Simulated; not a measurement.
# 3-layer 1T-ZrS2 (AA) in a perpendicular field, part 2 of 3

What dipole does a perpendicular field induce in the 3-layer 1T-ZrS2 (AA), and does the gap follow? A positive field points along +c.

Plane-wave DFT, PBE-D3(BJ), built-in PAW.

So far. Step 2 (Relaxation): The lattice constant a goes from 3.680 to 3.639 Å.

**3. Single point, field 0, start network**

A sawtooth potential applies the field, turning back in the middle of the vacuum. With the dipole correction the typed value is the field outside the slab. The induced dipole is small, so the SCF threshold is tight.

The cell differs from the one that the last finished run ended in (c 61.952 → 32.383 Å).

Contents of input.yaml:

```yaml
crystal:
  lattice:
    - [3.6393125008, 0.0, 0.0]
    - [-1.8196562504, 3.151737078, 0.0]
    - [0.0, 0.0, 32.3834526871]
  atoms:
    - { symbol: S, position: [0.6666666667, 0.3333333333, 0.2779197168] }
    - { symbol: Zr, position: [0.0, 0.0, 0.3230807365] }
    - { symbol: S, position: [0.3333333333, 0.6666666667, 0.3681475581] }
    - { symbol: S, position: [0.6666666667, 0.3333333333, 0.4549555507] }
    - { symbol: Zr, position: [0.0, 0.0, 0.5] }
    - { symbol: S, position: [0.3333333333, 0.6666666667, 0.5450444493] }
    - { symbol: S, position: [0.6666666667, 0.3333333333, 0.6318524419] }
    - { symbol: Zr, position: [0.0, 0.0, 0.6769192635] }
    - { symbol: S, position: [0.3333333333, 0.6666666667, 0.7220802832] }
kpoints:
  mp_grid: { grid: [18, 18, 1] }
  band_path:
    path: [[0, 0, 0], [0.5, 0, 0], [0.33333333, 0.33333333, 0], [0, 0, 0]]
    npoints: 16
hamiltonian:
  xc: pbe
  dispersion: d3bj
scf:
  occupations: { method: fermi_dirac, width: 0.02585 }
  convergence: { dr2_threshold: 1.0e-10 }
efield:
  axis: 3
  dipole_correction: true
  ramp_position: 0.97
  ramp_width: 0.06
  amplitude: 0
output:
  dos: { projected: true, e_range: [-6, 5] }
  write_potential: true
  write_density: true
  volumetric_format: npy
  elf: true
```

Launch:

```
dft run input.yaml --threads 4 --pin off --max-ram 8192MiB --backend cpu --events-out ev --progress --plain --runs-dir out
```

Numbers of over 12 decimals in the logs are rounded to 6 here.

The program printed:

```text
[...]
Crystal: 9 atoms, lattice volume = 371.443 Å³
Basis set: ecut = 420 eV, 7153 PW (Γ)
Bands: 45, of which v1, the nominal top of the filled ones, is band 36 counted from 1 (35 counted from 0)
Symmetry: 6 space group operations
k-points: 37 of 324 (time reversal used)
[...]
SCF iter   1: F=—  HF=-17980.695967 eV  |F-HF|=—  |Δ(HF+E_count)|=         —  Δρ=1.21e-3  dr2=2.94e-2  ethr=1.77e-3  p=0.000 e·Å  D=1.26e-13 V/Å  ΔV_dip=-0.00 eV  dr2_dipole=1.69e-9  V_vac-E_F(+/−)=5.70/5.70 eV  ⟨swp⟩=6.9  Hψ=7187  notcnv=0  defer=3
efield: sawtooth ramp at fractional position 0.9700 (set: `efield.ramp_position`, or a place that a band, a saddle search or an elastic batch's reference lends), width 0.0600; the density the first Hamiltonian is built on has a dipole p = 0.000 e·Å; the dipole correction subtracts the counter field D = 1.26e-13 V/Å, which shifts the + side's vacuum level by -0.00 eV against the − side's; the planar-averaged density in the ramp window peaks in size at 1.1e-5 e/Å³
[...]
SCF iter   2: F=—  HF=-17980.696329 eV  |F-HF|=—  |Δ(HF+E_count)|=   3.62e-4  Δρ=7.15e-4  dr2=4.37e-3  ethr=4.08e-5  p=-0.000 e·Å  D=-4.88e-6 V/Å  ΔV_dip=0.00 eV  dr2_dipole=8.39e-10  V_vac-E_F(+/−)=5.83/5.83 eV  ⟨swp⟩=2.5  Hψ=2913  notcnv=0  defer=110
[...]
SCF iter  12: F=-17980.697056 eV  HF=-17980.697056 eV  |F-HF|=2.91e-11  |Δ(HF+E_count)|=  3.64e-12  Δρ=4.55e-8  dr2=1.00e-11  ethr=1.00e-12  p=-0.000 e·Å  D=-2.84e-8 V/Å  ΔV_dip=0.00 eV  dr2_dipole=1.75e-14  V_vac-E_F(+/−)=5.88/5.88 eV  ⟨swp⟩=1.6  Hψ=3584  notcnv=0
SCF 1 converged in 12 iterations: F = -17980.697056 eV  dr2 = 1.00e-11
[...]
NSCF: frozen V_eff on 49 k-points
efield: sawtooth ramp at fractional position 0.9700 (kept from the solve that this one continues, or follows in the run), width 0.0600; the density the first Hamiltonian is built on has a dipole p = -0.000 e·Å; the dipole correction subtracts the counter field D = -2.84e-8 V/Å, which shifts the + side's vacuum level by +0.00 eV against the − side's; the planar-averaged density in the ramp window peaks in size at 2.9e-7 e/Å³
WARN: The output density's exchange-correlation potential varies sharply where the density is thin. Do not read a vacuum level from v_tot or v_xc, or from such a field of the output density. On a cell that repeats whose density bears no net charge and no dipole along the vacuum's axis use v_es (v_loc + v_h of the components); under efield.dipole_correction with no amplitude use v_es + v_field, which holds any externa [...]
SCF converged after 12 iterations
Free energy (F): -17980.697056 eV
[...]
Internal energy: -17980.697056 eV  (E = F + TS)
E sigma→0 (E₀):  -17980.697056 eV
Fermi energy:    1.469719 eV
Dipole field:    D = 0.000000 V/Å  (p = 0.000000 e·Å, saw-weighted, corrected)
Work function:   Φ+ = 5.8794 eV   Φ− = 5.8794 eV
Levels:          The Fermi level and band energies are counted from a zero that moves with the ramp; work functions are not
[...]
--- Band table (eV; the first three rows and the last of 37) ---
  k-point 0: bands = [... 32 lower, 0.9220, 0.9220, 0.9761, 0.9761, 2.6008, 2.6008, 2.6274, 2.6274, ... 5 higher]
  k-point 1: bands = [... 32 lower, 0.7485, 0.8221, 0.8823, 0.9261, 2.6402, 2.6717, 2.6889, 2.7183, ... 5 higher]
  k-point 2: bands = [... 32 lower, 0.4896, 0.5956, 0.6649, 0.9479, 2.6592, 2.6933, 2.7104, 3.0073, ... 5 higher]
  k-point 36: bands = [... 32 lower, -0.7979, -0.7979, -0.6588, -0.4293, 3.3445, 3.4012, 3.4376, 3.9563, ... 5 higher]
```

Elapsed: 24 s, on 4 threads of Intel Xeon Platinum 8488C (Sapphire Rapids), shared host; peak memory 1.2 GiB.

Numbers from this step:

| Item | Value |
| --- | --- |
| gap on the k-mesh | 0.9734 eV |
| dipole along the normal | 2.10e-7 e·Å |
| gap along the path | 0.9734 eV |
| smallest direct gap along the path | 1.625 eV |
| ionisation energy, upper face | 6.373 eV |
| electron affinity, upper face | 5.400 eV |
| gap, the smaller of path and mesh | 0.9734 eV |

Running mean over a fixed 2.7 Å (it still follows the layers) of the planar mean; the ramp of the sawtooth is left out. The electron's electrostatic potential energy less the Fermi level by z:

| z (Å) | electron's electrostatic potential energy less the Fermi level (eV) |
| --- | --- |
| 4 | 5.88 |
| 5 | 5.88 |
| 6 | 5.85 |
| 7 | 5.24 |
| 8 | 1.61 |
| 9 | -3.69 |
| 10 | -8.32 |
| 11 | -8.25 |
| 12 | -3.28 |
| 13 | 0.549 |
| 14 | -0.110 |
| 15 | -5.61 |
| 16 | -8.57 |
| 17 | -7.61 |
| 18 | -1.63 |
| 19 | 0.722 |
| 20 | -1.08 |
| 21 | -7.15 |
| 22 | -8.57 |
| 23 | -6.25 |
| 24 | -0.0708 |
| 25 | 4.13 |
| 26 | 5.79 |
| 27 | 5.88 |
| 28 | 5.88 |
| 29 | 5.88 |

The density of states has structure finer than the step of the table below, so its rows give means over 0.25 eV, whole bins alone (the curve runs from -6 to 1.94 eV). Peaks (eV: height): -3.960: 11.6, -3.770: 21.9, -3.350: 13.3, -2.990: 27.6, -2.860: 27.4, -2.660: 19.7, -2.530: 16.5.

Density of states against energy, zero at the Fermi level of the run, which the smearing sets inside the gap; means over each step:

| energy (eV) | density of states (states/eV a cell) |
| --- | --- |
| -5.25 | 0 |
| -5.00 | 0.383 |
| -4.75 | 3.69 |
| -4.50 | 5.26 |
| -4.25 | 9.36 |
| -4.00 | 6.49 |
| -3.75 | 12.4 |
| -3.50 | 7.41 |
| -3.25 | 7.39 |
| -3.00 | 17.4 |
| -2.75 | 13.8 |
| -2.50 | 12.0 |
| -2.25 | 6.77 |
| -2.00 | 6.42 |
| -1.75 | 10.5 |
| -1.50 | 9.33 |
| -1.25 | 7.51 |
| -1.00 | 4.92 |
| -0.75 | 2.33 |
| -0.50 | 1.16 |
| -0.25 | 0 |
| 0.00 | 0 |
| 0.25 | 0 |
| 0.50 | 0.725 |
| 0.75 | 3.71 |
| 1.00 | 4.70 |
| 1.25 | 7.98 |
| 1.50 | 6.12 |
| 1.75 | 4.59 |

Projected DOS per atom over height of the atomic layer and energy from the Fermi level. Layers: S Zr S S Zr S S Zr S from below.

Ten even steps from '0' (0.00 states/eV) to '9' (1.93 states/eV), each cell a mean:
```
060060060
191191191
060060060
030030030
000000000
000000000
000000000
202202202
504404405
717616717
616616616
414525414
848848848
999888999
533545335
956434659
224535422
235545532
112222211
000000000
000000000
000000000
```
Columns: height of the atomic layer (Å) from 9 to 23.4 (not evenly spaced); rows upwards: energy from the Fermi level (eV) from -5.96 to 1.87.

Electronic bands along the path, in eV, zero at the Fermi level of the run, which the smearing sets inside the gap:

| point | band 33 | band 34 | band 35 | band 36 | band 37 | band 38 | band 39 | band 40 |
| --- | --- | --- | --- | --- | --- | --- | --- | --- |
| Γ | -0.55 | -0.55 | -0.49 | -0.49 | 1.13 | 1.13 | 1.16 | 1.16 |
| halfway | -1.31 | -1.27 | -1.04 | -0.77 | 0.91 | 0.94 | 0.97 | 2.31 |
| M | -1.62 | -1.47 | -1.35 | -1.28 | 0.48 | 0.57 | 0.62 | 2.93 |
| halfway | -2.19 | -1.94 | -1.76 | -1.58 | 1.17 | 1.28 | 1.38 | 2.82 |
| K | -2.27 | -2.27 | -2.13 | -1.90 | 1.87 | 1.93 | 1.97 | 2.49 |
| halfway | -2.06 | -1.15 | -1.06 | -1.01 | 1.46 | 1.54 | 1.62 | 1.75 |
| Γ | -0.55 | -0.55 | -0.49 | -0.49 | 1.13 | 1.13 | 1.16 | 1.16 |

ELF in the ca plane at fractional y = 0.000, with atoms of Zr within 0.2 Å of it. It is the smooth field of the valence electrons, not physical close to the nuclei.

Ten even steps from '0' (0.00) to '9' (0.79), each cell a mean:
```
00000000000000000000017958920000000002885981
00000000000000000013314899512310001321599841
00000000000000001357752233247741014775233325
00000000000000012579996212589972027998521268
00000000000000014689998423799983038999742489
00000000000000013689997423699973027999632379
00000000000000002468874211368862016887311247
00000000000000000134532576324531003542367633
00000000000000000001116989821110000111798961
00000000000000000000018826930000000002962782
```
Columns run along c (16.0 Å, from fractional 0.05 to 0.55 of the cell), rows up along a (3.6 Å). Atoms in or near the plane, at fractional coordinates: Zr at (0.32, 0.00), Zr at (0.50, 0.00).

Valence density in the ca plane at fractional y = 0.000, with atoms of Zr within 0.2 Å of it. It is the smooth field of the valence electrons, not physical close to the nuclei.

Values in e/Å³, 6 rows by 16 columns, each cell a mean:
```
0.0 0.0 0.0 0.0 0.0 0.0 0.0 0.1 2.4 2.2 0.1 0.0 0.0 0.3 3.2 1.3
0.0 0.0 0.0 0.0 0.0 0.0 0.1 0.2 0.5 0.5 0.2 0.1 0.1 0.2 0.6 0.3
0.0 0.0 0.0 0.0 0.0 0.0 0.1 0.4 0.2 0.2 0.3 0.1 0.2 0.4 0.2 0.3
0.0 0.0 0.0 0.0 0.0 0.0 0.1 0.3 0.2 0.2 0.3 0.1 0.2 0.3 0.2 0.3
0.0 0.0 0.0 0.0 0.0 0.0 0.0 0.2 1.0 0.9 0.2 0.0 0.1 0.2 1.3 0.5
0.0 0.0 0.0 0.0 0.0 0.0 0.0 0.1 2.8 2.6 0.1 0.0 0.0 0.4 3.5 1.6
```
Columns run along c (16.0 Å, from fractional 0.05 to 0.55 of the cell), rows up along a (3.6 Å). Atoms in or near the plane, at fractional coordinates: Zr at (0.32, 0.00), Zr at (0.50, 0.00).

Electrostatic potential energy in the ca plane at fractional y = 0.000, with atoms of Zr within 0.2 Å of it. With pseudopotentials it is smooth inside the atoms' cores, unlike the true potential.

Values in eV, 6 rows by 16 columns, each cell a mean:
```
  7   7   7   7   7   7   7   1 -42 -39   1   6   6  -6 -52 -25
  7   7   7   7   7   7   6   3  -9  -8   3   6   6   1 -13  -4
  7   7   7   7   7   7   6   1   2   2   1   6   4   1   2   2
  7   7   7   7   7   7   6   2   0   0   2   6   5   1   0   1
  7   7   7   7   7   7   7   2 -19 -17   3   6   6  -1 -25  -9
  7   7   7   7   7   7   7   0 -47 -44   1   6   6  -8 -56 -30
```
Columns run along c (16.0 Å, from fractional 0.05 to 0.55 of the cell; values clipped at the 3rd and 97th percentile), rows up along a (3.6 Å). Atoms in or near the plane, at fractional coordinates: Zr at (0.32, 0.00), Zr at (0.50, 0.00).

The gap is 0.97 eV, with the valence edge 6.37 eV and the conduction edge 5.40 eV under the upper vacuum level.

**4. Atoms held, field 0.05 V/Å**

Edit input.yaml of step 3 so:

```diff
@@ -31,5 +31,4 @@
   ramp_width: 0.06
-  amplitude: 0
+  amplitude: 0.05
 output:
-  dos: { projected: true, e_range: [-6, 5] }
   write_potential: true
@@ -37,2 +36 @@
   volumetric_format: npy
-  elf: true
```

The program printed:

```text
[...]
Crystal: 9 atoms, lattice volume = 371.443 Å³
Basis set: ecut = 420 eV, 7153 PW (Γ)
Bands: 45, of which v1, the nominal top of the filled ones, is band 36 counted from 1 (35 counted from 0)
Symmetry: 6 space group operations
k-points: 37 of 324 (time reversal used)
[...]
k-point 0: bands = [... 32 lower, 0.9108, 0.9108, 0.9952, 0.9952, 2.5774, 2.5774, 2.6152, 2.6152, ... 5 higher]
  k-point 1: bands = [... 32 lower, 0.7621, 0.8123, 0.8998, 0.9282, 2.6190, 2.6604, 2.6964, 2.7213, ... 5 higher]
  k-point 2: bands = [... 32 lower, 0.4819, 0.5875, 0.6804, 0.9497, 2.6386, 2.6818, 2.7424, 2.9839, ... 5 higher]
  k-point 36: bands = [... 32 lower, -0.7953, -0.7830, -0.6600, -0.4248, 3.3306, 3.3919, 3.4607, 3.9458, ... 5 higher]
[key lines of the parts left out:]
SCF converged after 14 iterations
Free energy (F): -17980.698198 eV
Fermi energy:    1.467519 eV
Dipole field:    D = 0.022249 V/Å  (p = 0.045671 e·Å, saw-weighted, corrected)
```

Run time: 24 s. Hardware: 4 threads; peak memory 1.1 GiB.

The dipole is 0.0457 e·Å, and the gap 0.943 eV.

**5. Atoms held, field -0.05 V/Å**

Edit input.yaml of step 4 so:

```diff
@@ -31,3 +31,3 @@
   ramp_width: 0.06
-  amplitude: 0.05
+  amplitude: -0.05
 output:
```

The program printed:

```text
[...]
Crystal: 9 atoms, lattice volume = 371.443 Å³
Basis set: ecut = 420 eV, 7153 PW (Γ)
Bands: 45, of which v1, the nominal top of the filled ones, is band 36 counted from 1 (35 counted from 0)
Symmetry: 6 space group operations
k-points: 37 of 324 (time reversal used)
[...]
k-point 0: bands = [... 32 lower, 0.9108, 0.9108, 0.9952, 0.9952, 2.5774, 2.5774, 2.6152, 2.6152, ... 5 higher]
  k-point 1: bands = [... 32 lower, 0.7621, 0.8123, 0.8998, 0.9282, 2.6190, 2.6604, 2.6964, 2.7213, ... 5 higher]
  k-point 2: bands = [... 32 lower, 0.4819, 0.5875, 0.6804, 0.9497, 2.6386, 2.6818, 2.7424, 2.9839, ... 5 higher]
  k-point 36: bands = [... 32 lower, -0.7953, -0.7830, -0.6600, -0.4248, 3.3306, 3.3919, 3.4607, 3.9458, ... 5 higher]
[key lines of the parts left out:]
SCF converged after 14 iterations
Free energy (F): -17980.698198 eV
Fermi energy:    1.467520 eV
Dipole field:    D = -0.022249 V/Å  (p = -0.045672 e·Å, saw-weighted, corrected)
```

It took 24 s on 4 threads; peak memory 1.1 GiB.

The dipole is -0.0457 e·Å, and the gap 0.943 eV.

**6. Atoms held, field 0.1 V/Å**

Edit input.yaml of step 5 so:

```diff
@@ -29,5 +29,5 @@
   dipole_correction: true
-  ramp_position: 0.97
-  ramp_width: 0.06
-  amplitude: -0.05
+  ramp_position: 0.9614
+  ramp_width: 0.0772
+  amplitude: 0.1
 output:
```

The program printed:

```text
[...]
Crystal: 9 atoms, lattice volume = 371.443 Å³
Basis set: ecut = 420 eV, 7153 PW (Γ)
Bands: 45, of which v1, the nominal top of the filled ones, is band 36 counted from 1 (35 counted from 0)
Symmetry: 6 space group operations
k-points: 37 of 324 (time reversal used)
[...]
k-point 0: bands = [... 32 lower, 0.8976, 0.8976, 1.0314, 1.0314, 2.5348, 2.5348, 2.6135, 2.6135, ... 5 higher]
  k-point 1: bands = [... 32 lower, 0.7914, 0.7998, 0.9345, 0.9347, 2.5779, 2.6547, 2.6579, 2.7334, ... 5 higher]
  k-point 2: bands = [... 32 lower, 0.4617, 0.5760, 0.7132, 0.9549, 2.5979, 2.6790, 2.7853, 2.9409, ... 5 higher]
  k-point 36: bands = [... 32 lower, -0.7787, -0.7540, -0.6630, -0.4119, 3.2969, 3.3860, 3.4998, 3.9246, ... 5 higher]
[key lines of the parts left out:]
SCF converged after 15 iterations
Free energy (F): -17980.701623 eV
Fermi energy:    1.464000 eV
Dipole field:    D = 0.044500 V/Å  (p = 0.091347 e·Å, saw-weighted, corrected)
```

The job ended after 23 s (4 threads; peak memory 1.1 GiB).

The dipole is 0.0913 e·Å, and the gap 0.879 eV.

**7. Single point, field -0.1 V/Å**

Edit input.yaml of step 6 so:

```diff
@@ -31,3 +31,3 @@
   ramp_width: 0.0772
-  amplitude: 0.1
+  amplitude: -0.1
 output:
```

The program printed:

```text
[...]
Crystal: 9 atoms, lattice volume = 371.443 Å³
Basis set: ecut = 420 eV, 7153 PW (Γ)
Bands: 45, of which v1, the nominal top of the filled ones, is band 36 counted from 1 (35 counted from 0)
Symmetry: 6 space group operations
k-points: 37 of 324 (time reversal used)
[...]
k-point 0: bands = [... 32 lower, 0.8976, 0.8976, 1.0314, 1.0314, 2.5348, 2.5348, 2.6135, 2.6135, ... 5 higher]
  k-point 1: bands = [... 32 lower, 0.7914, 0.7998, 0.9345, 0.9347, 2.5779, 2.6547, 2.6579, 2.7334, ... 5 higher]
  k-point 2: bands = [... 32 lower, 0.4617, 0.5760, 0.7132, 0.9549, 2.5979, 2.6790, 2.7853, 2.9409, ... 5 higher]
  k-point 36: bands = [... 32 lower, -0.7787, -0.7540, -0.6630, -0.4119, 3.2969, 3.3860, 3.4998, 3.9246, ... 5 higher]
[key lines of the parts left out:]
SCF converged after 14 iterations
Free energy (F): -17980.701623 eV
Fermi energy:    1.463998 eV
Dipole field:    D = -0.044498 V/Å  (p = -0.091342 e·Å, saw-weighted, corrected)
```

Elapsed: 25 s, on 4 threads; peak memory 1.1 GiB; 96 s of CPU time.

The dipole is -0.0913 e·Å, and the gap 0.879 eV.

**8. Atoms held, field 0.2 V/Å**

Edit input.yaml of step 7 so:

```diff
@@ -31,3 +31,3 @@
   ramp_width: 0.0772
-  amplitude: -0.1
+  amplitude: 0.2
 output:
```

The program printed:

```text
[...]
Crystal: 9 atoms, lattice volume = 371.443 Å³
Basis set: ecut = 420 eV, 7153 PW (Γ)
Bands: 45, of which v1, the nominal top of the filled ones, is band 36 counted from 1 (35 counted from 0)
Symmetry: 6 space group operations
k-points: 37 of 324 (time reversal used)
[...]
k-point 0: bands = [... 32 lower, 0.8865, 0.9042, 1.1140, 1.1140, 2.4454, 2.4454, 2.6124, 2.6124, ... 5 higher]
  k-point 1: bands = [... 32 lower, 0.7883, 0.8583, 0.9618, 1.0160, 2.4891, 2.5656, 2.6565, 2.7321, ... 5 higher]
  k-point 2: bands = [... 32 lower, 0.4689, 0.5642, 0.7926, 0.9754, 2.5093, 2.6775, 2.8512, 2.8733, ... 5 higher]
  k-point 36: bands = [... 32 lower, -0.7244, -0.6744, -0.6715, -0.3669, 3.2132, 3.3824, 3.5850, 3.8617, ... 5 higher]
[key lines of the parts left out:]
SCF converged after 15 iterations
Free energy (F): -17980.715327 eV
Fermi energy:    1.461671 eV
Dipole field:    D = 0.089024 V/Å  (p = 0.182742 e·Å, saw-weighted, corrected)
```

Wall time 26 s (4 threads); peak memory 1.1 GiB.

The dipole is 0.183 e·Å, and the gap 0.719 eV.

**9. Atoms held, field -0.2 V/Å**

Edit input.yaml of step 8 so:

```diff
@@ -31,3 +31,3 @@
   ramp_width: 0.0772
-  amplitude: 0.2
+  amplitude: -0.2
 output:
```

The program printed:

```text
[...]
Crystal: 9 atoms, lattice volume = 371.443 Å³
Basis set: ecut = 420 eV, 7153 PW (Γ)
Bands: 45, of which v1, the nominal top of the filled ones, is band 36 counted from 1 (35 counted from 0)
Symmetry: 6 space group operations
k-points: 37 of 324 (time reversal used)
[...]
k-point 0: bands = [... 32 lower, 0.8865, 0.9042, 1.1140, 1.1140, 2.4454, 2.4454, 2.6124, 2.6124, ... 5 higher]
  k-point 1: bands = [... 32 lower, 0.7883, 0.8584, 0.9618, 1.0160, 2.4891, 2.5656, 2.6565, 2.7321, ... 5 higher]
  k-point 2: bands = [... 32 lower, 0.4689, 0.5642, 0.7926, 0.9754, 2.5093, 2.6775, 2.8512, 2.8733, ... 5 higher]
  k-point 36: bands = [... 32 lower, -0.7244, -0.6744, -0.6715, -0.3669, 3.2132, 3.3824, 3.5851, 3.8617, ... 5 higher]
[key lines of the parts left out:]
SCF converged after 15 iterations
Free energy (F): -17980.715327 eV
Fermi energy:    1.461671 eV
Dipole field:    D = -0.089025 V/Å  (p = -0.182744 e·Å, saw-weighted, corrected)
```

Run time: 27 s. Hardware: 4 threads; peak memory 1.1 GiB; 1.7 min of CPU time.

The dipole is -0.183 e·Å, and the gap 0.719 eV.

**10. Single point, field 0.3 V/Å**

Edit input.yaml of step 9 so:

```diff
@@ -29,5 +29,5 @@
   dipole_correction: true
-  ramp_position: 0.9614
-  ramp_width: 0.0772
-  amplitude: -0.2
+  ramp_position: 0.9592
+  ramp_width: 0.0816
+  amplitude: 0.3
 output:
```

The program printed:

```text
[...]
Crystal: 9 atoms, lattice volume = 371.443 Å³
Basis set: ecut = 420 eV, 7153 PW (Γ)
Bands: 45, of which v1, the nominal top of the filled ones, is band 36 counted from 1 (35 counted from 0)
Symmetry: 6 space group operations
k-points: 37 of 324 (time reversal used)
[...]
k-point 0: bands = [... 32 lower, 0.8821, 0.9279, 1.1996, 1.1996, 2.3554, 2.3554, 2.6111, 2.6111, ... 5 higher]
  k-point 1: bands = [... 32 lower, 0.7837, 0.9171, 1.0124, 1.1011, 2.3993, 2.4757, 2.6552, 2.7308, ... 5 higher]
  k-point 2: bands = [... 32 lower, 0.4918, 0.5592, 0.8767, 1.0076, 2.4194, 2.6760, 2.7610, 2.9610, ... 5 higher]
  k-point 36: bands = [... 32 lower, -0.6793, -0.6596, -0.5839, -0.3057, 3.1250, 3.3806, 3.6717, 3.7857, ... 5 higher]
[key lines of the parts left out:]
SCF converged after 15 iterations
Free energy (F): -17980.738174 eV
Fermi energy:    1.461138 eV
Dipole field:    D = 0.133591 V/Å  (p = 0.274226 e·Å, saw-weighted, corrected)
```

The job ended after 25 s (4 threads; peak memory 1.1 GiB; 96 s of CPU time).

The dipole is 0.274 e·Å, and the gap 0.548 eV.

(Continued in part 3 of 3.)

[Logs are printed without paths, hosts, clocks, repeated set-up lines and the standing remarks that a program may print on its own settings, such as how far it seeks lower states.]

[Hosts, paths, dates, database ids (printed as entryN), source tags and the programs' standing remarks are cut or masked in the printed files.]

[Maps of the electrostatic potential energy from the program leave out the sawtooth potential of an applied field or a dipole correction, so their vacuum need not be flat; planar profiles and work functions include it.]
